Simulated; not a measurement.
# The stack of Ti2CO2 MXene under 1T-CrSSe, shifted by two thirds of the diagonal under a gate, part 2 of 2

Aim: charge, voltage and capacitance of the stack of Ti2CO2 MXene under 1T-CrSSe, shifted by two thirds of the diagonal in a field-effect set-up.

Plane-wave DFT, PBEsol-D3(BJ), built-in PAW.

So far. Step 9 (Gated layer, added electrons -2×10¹³ per cm²): Against the uncharged case this takes -1.81 V.

### Step 10. Gated layer, added electrons -6×10¹³ per cm² (continued)

The density of states has structure finer than the step of the table below, so its rows give means over 0.1 eV, whole bins alone (the curve runs from -3 to 1.99 eV). Peaks (eV: height): 0.53: 11.4, 0.58: 14.2, 0.97: 20.2, 1.51: 12.3, 1.56: 13.5, 1.65: 13.3, 1.71: 14.4.

Table of density of states by energy, zero at the Fermi level; means over each step:

energy (eV), density of states (states/eV a cell) and a bar:
```
     -2.9        5.0 ############
     -2.8        7.4 ###################
     -2.7        5.2 ############
     -2.6        6.7 #################
     -2.5        4.2 #########
     -2.4        4.5 ##########
     -2.3        5.7 ##############
     -2.2        6.6 #################
     -2.1        4.8 ###########
     -2.0        4.1 #########
     -1.9        4.2 ##########
     -1.8        3.5 ########
     -1.7        2.6 #####
     -1.6        2.8 #####
     -1.5        2.5 ####
     -1.4        2.2 ####
     -1.3        2.3 ####
     -1.2        2.4 ####
     -1.1        1.7 ##
     -1.0        1.6 ##
     -0.9        1.9 ###
     -0.8        2.9 ######
     -0.7        5.6 ##############
     -0.6        3.2 #######
     -0.5        2.2 ####
     -0.4        1.8 ##
     -0.3        1.5 #
     -0.2        1.2 #
     -0.1        1.0 
      0.0        1.6 ##
      0.1        1.7 ##
      0.2        2.9 ######
      0.3        4.9 ############
      0.4        5.2 ############
      0.5        7.8 ####################
      0.6        9.3 #########################
      0.7        4.0 #########
      0.8        3.4 #######
      0.9        8.5 ######################
      1.0        6.9 ##################
      1.1        2.3 ####
      1.2        2.8 #####
      1.3        3.1 ######
      1.4        7.0 ##################
      1.5       11.1 ##############################
      1.6        9.5 #########################
      1.7       10.4 ############################
      1.8        4.8 ###########
      1.9        4.0 #########
```

Against the uncharged case this takes -5.46 V.

### Step 11. The series together

This step: plane-wave DFT, PBEsol-D3(BJ), built-in PAW; charging by gates.

The potential behind each gate is read from every run and counted from the uncharged case.

Voltage on the gate against the layer's Fermi level, from the uncharged case. Gate voltage against added electrons:

| added electrons (10¹³ per cm²) | gate voltage (V) |
| --- | --- |
| -6.00 | -5.46 |
| -2.00 | -1.81 |
| 0.00 | 0 |
| 1.00 | 0.899 |
| 2.00 | 1.79 |
| 4.00 | 3.57 |
| 7.00 | 6.18 |
| 11.00 | 9.53 |

Charge step over voltage step between neighbouring densities. Table of total capacitance by added electrons:

| added electrons (10¹³ per cm²) | total capacitance (µF/cm²) |
| --- | --- |
| -4.00 | 1.76 |
| -1.00 | 1.77 |
| 0.50 | 1.78 |
| 1.50 | 1.79 |
| 3.00 | 1.81 |
| 5.50 | 1.84 |
| 9.00 | 1.92 |

Work function of the face away from the gate. The work function of the far face stays at 5.66 eV for added electrons from -6 to 11 × 1e13 /cm².

By hand: 10¹³ electrons per cm² are 0.001 e/Å², which by Gauss's law end a field of 0.181 V/Å. At 11×10¹³ electrons per cm² the field towards a gate is 1.990 V/Å, which over the 6 Å from the outer atoms would drop 11.94 V; the run needs 9.53 V.

### Step 12. The same run with other settings

This step: plane-wave DFT, PBEsol-D3(BJ), built-in PAW.

An input spoilt on purpose, to show how the run answers: it repeats the earlier run at 1 × 10¹³ added electrons per cm² with basis.ecutwfc to 40 Ry/bohr, and scf.max_iter set to 60.

The input, input.yaml:

```yaml
crystal:
  lattice:
    - [2.9921023961, 0.0, 0.0]
    - [-1.4960511981, 2.5912366858, 0.0]
    - [0.0, 0.0, 51.0535965667]
  atoms:
    - { symbol: O, position: [0.3333333333, 0.6666666667, 0.3995800761] }
    - { symbol: Ti, position: [0.6666666667, 0.3333333333, 0.4173529835] }
    - { symbol: C, position: [0.0, 0.0, 0.442696995] }
    - { symbol: Ti, position: [0.3333333333, 0.6666666667, 0.4677132099] }
    - { symbol: O, position: [0.6666666667, 0.3333333333, 0.4858795491] }
    - { symbol: Se, position: [0.3333333333, 0.6666666667, 0.5393613403] }
    - { symbol: Cr, position: [0.6666666667, 0.3333333333, 0.5722425377] }
    - { symbol: S, position: [0.0, 0.0, 0.6004199239] }
  periodic: [true, true, false]
  symmetry: { detect: true }
total_charge: -0.007753
kpoints:
  mp_grid: { grid: [42, 42, 1] }
hamiltonian:
  xc: pbesol
  dispersion: d3bj
scf:
  occupations: { method: fermi_dirac, width: 0.05 }
  convergence: { dr2_threshold: 1.0e-10 }
  max_iter: 60
output:
  forces: true
  eigenvalues: true
  write_potential: true
  write_density: true
  volumetric_format: npy
external_charges:
  - { charge: 0, barrier: 10, axis: 3, height: 35.154, sigma: 0.25 }
  - { charge: 0.007753, axis: 3, height: 36.654, sigma: 0.5 }
basis:
  ecutwfc: "40 Ry/bohr"
```

The run is started by

```sh
$ dft run input.yaml --threads 4 --pin off --max-ram 12288MiB --backend cpu --events-out ev --progress --plain --runs-dir out
```

Wall time 0.03 s (4 threads of Arm Neoverse V1, shared host); peak memory 0.023 GiB.

The program refused the input before any cycle.

The program's message: “Error: YAML parse error: error: line 37 column 12: unknown unit factor `Ry/bohr`”

The fault put into the input: a cutoff in the wrong unit.

### Step 13. The same run with other settings

An input spoilt on purpose, to show how the run answers: it repeats the earlier run at 1 × 10¹³ added electrons per cm² with scf.occupations from method: fermi_dirac, width: 0.05 to method: methfessel_paxton, width: 1.0, and scf.max_iter set to 50.

Edit input.yaml of step 12 so:

```diff
@@ -23,5 +23,5 @@
 scf:
-  occupations: { method: fermi_dirac, width: 0.05 }
+  occupations: { method: methfessel_paxton, width: 1.0 }
   convergence: { dr2_threshold: 1.0e-10 }
-  max_iter: 60
+  max_iter: 50
 output:
@@ -35,3 +35 @@
   - { charge: 0.007753, axis: 3, height: 36.654, sigma: 0.5 }
-basis:
-  ecutwfc: "40 Ry/bohr"
```

Elapsed: 4.4 min, on 4 threads; peak memory 2.8 GiB; 17 min of CPU time.

| quantity | this run | earlier run | difference |
| --- | --- | --- | --- |
| potential beyond the upper barrier and gate, less the barrier, from the Fermi level (eV) | 4.380 | 4.337 | 0.043 |

It moves by +0.0435 eV.

The fault (a smearing of electronvolts) shows in the results, which are not taken further.

### Step 14. Results

* gap with uncharged gates: none
* gate voltage at 6×10¹³ holes per cm²: -5.46 V
* gate voltage at 11×10¹³ electrons per cm²: +9.53 V
* total capacitance near 9×10¹³ electrons per cm²: 1.92 µF/cm²

What this shows: Putting 11×10¹³ electrons per cm² on the layer takes +9.53 V on the gate; how far the Fermi level moves against the bands is taken for single layers without spin and with an even electron count alone. Plates 6 Å apart would give 1.48 µF/cm² in vacuum; the computed total runs from 1.8 to 1.92 µF/cm². A value over that of the plates means that the screening charge has its centre outside the outer atoms; a low density of states works the other way. Few carriers sample few k-points, so the slopes at the lowest densities depend on the mesh and on the temperature. The gates are charged sheets behind model barriers, not atoms. The first relaxation ran with spin and lost its moment, and the later runs have none; other magnetic states were not tried. Spin-orbit coupling is left out. The MXene's terminations sit over the metal atoms of its far layer; the site over carbon or nitrogen, which some compounds prefer, was not run. With this functional, D3(BJ) tends to leave the relaxed cell short of measured lattice constants, by some per cent.

[Logs are printed without paths, hosts, clocks, repeated set-up lines and the standing remarks that a program may print on its own settings, such as how far it seeks lower states.]

[Hosts, paths, dates, database ids (printed as entryN), source tags and the programs' standing remarks are cut or masked in the printed files.]

[Maps of the electrostatic potential energy from the program leave out the sawtooth potential of an applied field or a dipole correction, so their vacuum need not be flat; planar profiles and work functions include it.]
